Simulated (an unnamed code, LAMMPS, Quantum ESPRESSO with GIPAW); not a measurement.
# 29Si and 17O NMR of a model of silicate glass, part 3 of 3

LAMMPS, the unnamed code and Quantum ESPRESSO with GIPAW; PBE.

So far. Step 3 (Field gradients): Valence density in the ac plane at fractional y = 0.289, with atoms of Si and K and O within 0.2 Å of it. It is the smooth field of the valence electrons, not physical close to the nuclei.

## (5) Shieldings

Level of this step: DFT, PBE, plane-wave PAW (pslibrary 1.0.0 recipes), scalar-relativistic, GIPAW shieldings (Quantum ESPRESSO with GIPAW).

Linear response to a magnetic field of long wavelength gives the induced current, and from it the shielding tensor of every atom at once.

The input, nmr.in:

```
&inputgipaw
  job = 'nmr'
  prefix = 'x'
  tmp_dir = './tmp/'
  restart_mode = 'from_scratch'
  verbosity = 'low'
  q_gipaw = 0.01
  spline_ps = .true.
  conv_threshold = 1.0d-12
  use_nmr_macroscopic_shape = .false.
  pawproj(1) = .true.
  pawproj(2) = .true.
  pawproj(3) = .true.
/
```

Started as:

```sh
> mpirun -np 8 gipaw.x -in nmr.in > nmr.out
```

Log:

```text
[banner, memory and clock lines left out]
[a note of our patched build left out]

     Parallelizing q-star over 1 images

     IMPORTANT: XC functional enforced from input :
     Exchange-correlation= PBE
                           (   1   4   3   4   0   0   0)
     Any further DFT definition will be discarded
     Please, verify this is what you really want

     Check: negative core charge=   -0.000003
[...]
projs nearly linearly dependent: l=0  n1,n2= 1, 2  s=  0.99585241
[...]
alpha_pv=     57.7988 eV

     spline_ps is .false., expect some extrapolation errors

     q-space interpolation up to    60.00 Rydberg

     GIPAW job: nmr
     NMR macroscopic correction: no
[...]
Computing the magnetic susceptibility     isolve=0    ethr=  0.1000E-11
     Starting from scratch
     k-point #    1 of     4      pool #  1
[...]
End of magnetic susceptibility calculation

     f-sum rule (1st term):
          -165.2662         -0.0062          0.0035
            -0.0063       -165.2682          0.0033
             0.0039          0.0035       -165.2916

     f-sum rule (2nd term):
            -3.1030          0.0056         -0.0021
             0.0058         -3.0879         -0.0064
            -0.0024         -0.0067         -3.0758

     f-sum rule (should be  -168.3727):
          -168.3692         -0.0005          0.0014
            -0.0006       -168.3562         -0.0031
             0.0015         -0.0032       -168.3674

[... susceptibilities left out ...]
     Contributions to the NMR chemical shifts: -------------------------------

     Macroscopic shape contribution in ppm:                    0.00
             0.0000          0.0000          0.0000
             0.0000          0.0000          0.0000
             0.0000          0.0000          0.0000

     Core contribution in ppm:

     Atom  1  Si  pos: (  0.912446  0.839426  0.172871)  core sigma:         837.79
     Atom  2  Si  pos: (  0.814478  0.486521  1.014794)  core sigma:         837.79
     Atom  3  Si  pos: (  0.164817  0.280119  0.398984)  core sigma:         837.79
     Atom  4  Si  pos: (  0.975915 -0.034980  0.749275)  core sigma:         837.79
     Atom  5  Si  pos: (  0.947797  0.138916  0.028576)  core sigma:         837.79
     Atom  6  Si  pos: (  0.082818  0.619029  0.657884)  core sigma:         837.79
     Atom  7  K   pos: (  0.469347  1.002827  0.326487)  core sigma:        1193.41
     Atom  8  K   pos: (  0.620875  0.712931  0.659911)  core sigma:        1193.41
     Atom  9  K   pos: (  0.726040  0.407467  0.340681)  core sigma:        1193.41
     Atom 10  K   pos: (  0.275989  0.574227  0.097967)  core sigma:        1193.41
     Atom 11  K   pos: (  0.457297  0.264813  0.791768)  core sigma:        1193.41
     Atom 12  K   pos: (  0.361492  0.890918  0.979065)  core sigma:        1193.41
     Atom 13  O   pos: (  0.896678  0.484048  0.793475)  core sigma:         271.07
     Atom 14  O   pos: (  0.759132  0.771233  0.325985)  core sigma:         271.07
     Atom 15  O   pos: (  0.390450  0.279764  0.397925)  core sigma:         271.07
     Atom 16  O   pos: (  0.133833  0.917643  0.176822)  core sigma:         271.07
     Atom 17  O   pos: (  0.093330  0.065038  0.926780)  core sigma:         271.07
[...]
Atom 27  O   pos: (  0.931139  0.668108  0.004565)  core sigma:         271.07

     Bare contribution in ppm:

     Atom  1  Si  pos: (  0.912446  0.839426  0.172871)  bare sigma:         -27.18
[...]
Atom  2  Si  pos: (  0.814478  0.486521  1.014794)  bare sigma:         -27.46
[...]
Atom  3  Si  pos: (  0.164817  0.280119  0.398984)  bare sigma:         -26.36
[...]
Atom  4  Si  pos: (  0.975915 -0.034980  0.749275)  bare sigma:         -26.00
[...]
Atom  5  Si  pos: (  0.947797  0.138916  0.028576)  bare sigma:         -27.18
[...]
Atom  3  Si  pos: (  0.164817  0.280119  0.398984)  Total sigma:         423.17
[...]
Si      3    anisotropy:    116.04    eta:    0.1631
[...]
Atom  4  Si  pos: (  0.975915 -0.034980  0.749275)  Total sigma:         427.25
[...]
Si      4    anisotropy:    136.78    eta:    0.2199
[...]
Atom  5  Si  pos: (  0.947797  0.138916  0.028576)  Total sigma:         417.69
[...]
Si      5    anisotropy:    -33.43    eta:    0.9490
[...]
Atom  6  Si  pos: (  0.082818  0.619029  0.657884)  Total sigma:         416.53
[...]
Si      6    anisotropy:    119.92    eta:    0.0646
[...]
Atom  7  K   pos: (  0.469347  1.002827  0.326487)  Total sigma:        1167.05
[...]
K       7    anisotropy:    -94.39    eta:    0.9661
[...]
Atom  8  K   pos: (  0.620875  0.712931  0.659911)  Total sigma:        1123.12
[...]
K       8    anisotropy:     60.24    eta:    0.0714
[...]
Atom  9  K   pos: (  0.726040  0.407467  0.340681)  Total sigma:        1152.49
[...]
K       9    anisotropy:     65.09    eta:    0.7194
[...]
Atom 10  K   pos: (  0.275989  0.574227  0.097967)  Total sigma:        1144.01
[...]
K      10    anisotropy:    -79.55    eta:    0.7121
[...]
Atom 11  K   pos: (  0.457297  0.264813  0.791768)  Total sigma:        1180.93
[...]
K      11    anisotropy:    -28.79    eta:    0.7792
[...]
Atom 12  K   pos: (  0.361492  0.890918  0.979065)  Total sigma:        1188.76
[...]
K      12    anisotropy:     42.51    eta:    0.4061
[...]
Atom 13  O   pos: (  0.896678  0.484048  0.793475)  Total sigma:         176.44
[...]
O      13    anisotropy:     60.07    eta:    0.1678
[...]
Atom 14  O   pos: (  0.759132  0.771233  0.325985)  Total sigma:         132.36
[...]
O      14    anisotropy:    -37.28    eta:    0.3529
[...]
Atom 15  O   pos: (  0.390450  0.279764  0.397925)  Total sigma:         148.09
[...]
O      15    anisotropy:     58.12    eta:    0.3205
[...]
Atom 16  O   pos: (  0.133833  0.917643  0.176822)  Total sigma:         132.26
[...]
O      16    anisotropy:     33.98    eta:    0.5123
[...]
Atom 17  O   pos: (  0.093330  0.065038  0.926780)  Total sigma:         174.51
[...]
O      17    anisotropy:     47.21    eta:    0.7561
[...]
Atom 18  O   pos: (  0.831586 -0.042721  0.111468)  Total sigma:         176.68
[...]
O      18    anisotropy:     57.14    eta:    0.3903
[...]
Atom 19  O   pos: (  0.025663  0.848386  0.637895)  Total sigma:         187.07
[...]
O      19    anisotropy:     81.90    eta:    0.2266
[...]
Atom 20  O   pos: (  0.281418  0.599666  0.760379)  Total sigma:         143.04
[...]
O      20    anisotropy:    -43.35    eta:    0.9907
[...]
Atom 21  O   pos: (  0.082230  0.253358  0.173864)  Total sigma:         174.35
[...]
O      21    anisotropy:     69.91    eta:    0.1335
[...]
Atom 22  O   pos: (  0.751698 -0.015022  0.764680)  Total sigma:         169.14
[...]
O      22    anisotropy:    -41.91    eta:    0.9643
[...]
Atom 23  O   pos: (  0.080197  0.498298  0.450431)  Total sigma:         164.38
[...]
O      23    anisotropy:     39.67    eta:    0.6103
[...]
Atom 24  O   pos: (  0.598299  0.546562  1.017373)  Total sigma:         152.50
[...]
O      24    anisotropy:     48.74    eta:    0.1823
[...]
Atom 25  O   pos: (  0.074852  0.129817  0.553091)  Total sigma:         191.61
[...]
O      25    anisotropy:     87.92    eta:    0.1226
[...]
Atom 26  O   pos: (  0.832590  0.266532  1.105628)  Total sigma:         178.99
[...]
O      26    anisotropy:     64.81    eta:    0.2398
[...]
Atom 27  O   pos: (  0.931139  0.668108  0.004565)  Total sigma:         169.73
[...]
O      27    anisotropy:     67.59    eta:    0.3332
[...]
```

This build of gipaw.x prints that it isn't audited and that its numbers are no references by themselves.

The f-sum rule, a check on cutoff and mesh, is missed by at most 0.017 electrons on its diagonal, or 6.1e-4 an atom.

## (6) NMR parameters atom by atom

To read the numbers as a spectroscopist would, each atom is sorted by its first and second neighbours.

To turn shieldings into shifts, lines fitted to measured solids are used. 29Si: δ = (307.6 − σ) / 1.246, zero at TMS, fitted to 11 measured sites in Al2Si2O5(OH)4, Al2SiO5, BaSiO3, Li2Si2O5, LiAlSi2O6, Mg3Si4O10(OH)2, Na2Si2O5, SiO2 and SrLi2SiO4 and others, with a scatter of 1.4 ppm (standard error over the points kept). Those crystals were relaxed in atoms and cell by the unnamed code on the PAW set used for this model (soft_1). The σ that goes into the line is σ_iso plus the shape term of a spherical sample, 8.3 ppm here. The silicon line rests on four-coordinate oxides alone.

The shieldings hold no macroscopic shape term. Neighbours count within bond cut-offs, each next neighbour once, also across a shared edge; Qn counts bridges to any network cation, and angles are those at anions between two network cations; modifiers count anions within a fixed reach (Li 2.6, Na and Ca 3.0, Sr 3.2, Ba 3.4, K 3.45 Å to O), and bonds to H stay out of an anion's mean; (×n) marks like atoms. Qn is a tetrahedron with n bridging anions; a number in brackets is a coordination number. C_Q is for 17O and 39K.

| atom | surroundings | further | mean bond (Å) | bridge angle (°) | σ_iso (ppm) | span (ppm) | δ_iso (ppm) | C_Q (MHz) | η_Q |
| --- | --- | --- | --- | --- | --- | --- | --- | --- | --- |
| Si1 | Q2 | next 2 Si | 1.663 | 130 | 404.2 | 191.1 | -84.1 | - | - |
| Si2 | Q3 | next 3 Si | 1.641 | 138 | 411.5 | 123.3 | -90.0 | - | - |
| Si3 | Q3 | next 3 Si | 1.657 | 154 | 423.2 | 122.3 | -99.4 | - | - |
| Si4 | Q3 | next 3 Si | 1.668 | 155 | 427.3 | 146.8 | -102.7 | - | - |
| Si5 | Q4 | next 4 Si | 1.652 | 137 | 417.7 | 44.0 | -95.0 | - | - |
| Si6 | Q3 | next 3 Si | 1.656 | 143 | 416.5 | 122.5 | -94.1 | - | - |
| K7 | K[5] | - | 2.836 | - | 1167.0 | 124.8 | - | -7.97 | 0.79 |
| K8 | K[6] | - | 2.702 | - | 1123.1 | 61.7 | - | -7.04 | 0.38 |
| K9 | K[6] | - | 2.811 | - | 1152.5 | 80.7 | - | -5.60 | 0.25 |
| K10 | K[7] | - | 2.846 | - | 1144.0 | 98.4 | - | -5.24 | 0.67 |
| K11 | K[6] | - | 2.916 | - | 1180.9 | 36.3 | - | 4.99 | 0.44 |
| K12 | K[7] | - | 3.036 | - | 1188.8 | 48.3 | - | -2.94 | 0.79 |
| O13 | bridging Si-O-Si | near 1 K | 1.671 | 133 | 176.4 | 63.4 | - | -5.32 | 0.34 |
| O14 | non-bridging Si-O | near 3 K | 1.602 | - | 132.4 | 41.7 | - | -3.52 | 0.08 |
| O15 | non-bridging Si-O | near 4 K | 1.591 | - | 148.1 | 64.3 | - | -3.05 | 0.20 |
| O16 | non-bridging Si-O | near 3 K | 1.611 | - | 132.3 | 39.8 | - | -3.64 | 0.41 |
| O17 | bridging Si-O-Si | near 2 K | 1.711 | 123 | 174.5 | 59.1 | - | -5.72 | 0.60 |
| O18 | bridging Si-O-Si | near 1 K | 1.685 | 123 | 176.7 | 64.6 | - | -4.73 | 0.61 |
| O19 | bridging Si-O-Si | near 2 K | 1.671 | 166 | 187.1 | 88.1 | - | -7.13 | 0.08 |
| O20 | non-bridging Si-O | near 4 K | 1.582 | - | 143.0 | 57.7 | - | -2.48 | 0.45 |
| O21 | bridging Si-O-Si | near 2 K | 1.684 | 158 | 174.3 | 73.0 | - | -6.99 | 0.24 |
| O22 | non-bridging Si-O | near 4 K | 1.591 | - | 169.1 | 55.4 | - | -3.75 | 0.22 |
| O23 | bridging Si-O-Si | near 2 K | 1.691 | 130 | 164.4 | 47.7 | - | -6.05 | 0.32 |
| O24 | non-bridging Si-O | near 4 K | 1.582 | - | 152.5 | 51.7 | - | -2.50 | 0.13 |
| O25 | bridging Si-O-Si | near 1 K | 1.653 | 175 | 191.6 | 91.5 | - | -6.99 | 0.16 |
| O26 | bridging Si-O-Si | near 1 K | 1.662 | 145 | 179.0 | 70.0 | - | -5.97 | 0.29 |
| O27 | bridging Si-O-Si | near 3 K | 1.665 | 136 | 169.7 | 75.1 | - | -4.98 | 0.21 |

Gathered by surroundings (P_Q = |C_Q| (1 + η²/3)^½):

| nucleus | surroundings | atoms | scale | mean (ppm) | range (ppm) | mean P_Q (MHz) |
| --- | --- | --- | --- | --- | --- | --- |
| 29Si | Q2 | 1 | δ_iso | -84.1 | - | - |
| 29Si | Q4 | 1 | δ_iso | -95.0 | - | - |
| 29Si | Q3 | 4 | δ_iso | -96.5 | -102.7 to -90.0 | - |
| 17O | non-bridging Si-O | 6 | σ_iso | 146.2 | 132.3 to 169.1 | 3.20 |
| 17O | bridging Si-O-Si | 9 | σ_iso | 177.1 | 164.4 to 191.6 | 6.10 |
| 39K | K[6] | 3 | σ_iso | 1152.2 | 1123.1 to 1180.9 | 6.01 |
| 39K | K[7] | 2 | σ_iso | 1166.4 | 1144.0 to 1188.8 | 4.43 |
| 39K | K[5] | 1 | σ_iso | 1167.0 | - | 8.76 |

Simulated spectrum: 29Si MAS at 30 kHz, 23.5 T (198.9 MHz), lines broadened by 6 ppm; rigid lattice, with dipolar and J couplings left out.

δ (ppm), intensity and a bar:
```
      103       0.00 
       92       0.00 
       81       0.00 
       70       0.01 
       58       0.01 
       47       0.01 
       36       0.00 
       25       0.00 
       13       0.00 
        2       0.00 
       -9       0.00 
      -21       0.00 
      -32       0.00 
      -43       0.00 
      -54       0.00 
      -66       0.01 
      -77       0.03 #
      -88       0.52 ################
      -95       1.00 ##############################
     -100       0.77 #######################
     -111       0.03 #
     -122       0.01 
     -133       0.00 
     -145       0.00 
     -156       0.00 
     -167       0.00 
     -178       0.00 
     -190       0.00 
     -201       0.00 
     -212       0.00 
     -224       0.00 
     -235       0.01 
     -246       0.00 
     -257       0.00 
     -269       0.00 
     -280       0.00 
     -290       0.00
```

Well-separated maxima, weaker and overlapping ones left out (ppm: height): -95: 1.00. Spinning sidebands lie 151 ppm apart.

## (7) Summary of results

```yaml
non_bridging_anions_per_network_cation: 1.00
29si_in_q2: 1 atom, mean δ_iso -84.1 ppm
29si_in_q4: 1 atom, mean δ_iso -95.0 ppm
29si_in_q3: 4 atoms, mean δ_iso -96.5 ppm
17o_non_bridging_si_o: 6 atoms, mean σ_iso 146.2 ppm, mean P_Q 3.20 MHz
17o_bridging_si_o_si: 9 atoms, mean σ_iso 177.1 ppm, mean P_Q 6.10 MHz
39k_k_with_6_neighbours: 3 atoms, mean σ_iso 1152.2 ppm, mean P_Q 6.01 MHz
39k_k_with_7_neighbours: 2 atoms, mean σ_iso 1166.4 ppm, mean P_Q 4.43 MHz
39k_k_with_5_neighbours: 1 atom, mean σ_iso 1167.0 ppm, mean P_Q 8.76 MHz
```

What this shows: The 27 atoms fall into 8 classes of surroundings; 29Si covers δ_iso -102.7 to -84.1 ppm over Q2, Q4 and Q3. The mean 29Si shift doesn't fall clearly at every step from Q2 to Q4 here (-12.4 and +1.5 ppm per bridge), as the usual order would have it; the classes hold few atoms. Non-bridging oxygens have smaller couplings than bridging ones (mean P_Q 3.2 against 6.1 MHz), as their bonds to the modifiers are more ionic. The 39K shift (read from the shieldings) falls as the mean bond lengthens (correlation -0.92 over 6 atoms). Over the 9 sites of class bridging Si-O-Si, σ_iso rises with the mean bridging angle, by 0.33 ppm for each degree (correlation +0.75). The cell grew by 4.0 % in volume. The shares of structural units belong to this one small cell, cooled at 20 K/ps, and are not those of a real glass; strain and the lack of motion tend to raise C_Q of tetrahedral and modifier sites. In tests on four oxide crystals this set-up gave field gradients 4 to 9 % above those of a second PAW code at oxygen, and 6 % below at Al in corundum. The k mesh (2×2×2, shifted) is coarse and was not converged for this cell.

[Banner, clock, file and message-heading lines were taken out of the pw.x and gipaw.x logs.]

[Logs are printed without paths, hosts, clocks, repeated set-up lines and the standing remarks that a program may print on its own settings, such as how far it seeks lower states.]

[Hosts, paths, dates, database ids (printed as entryN), source tags and the programs' standing remarks are cut or masked in the printed files.]

[Where a shifted k mesh is named, it is that of the shielding runs; field gradients and relaxations by the unnamed code can have run on the unshifted mesh.]

[This study's Quantum ESPRESSO runs used a patched development version (8.0dev).]
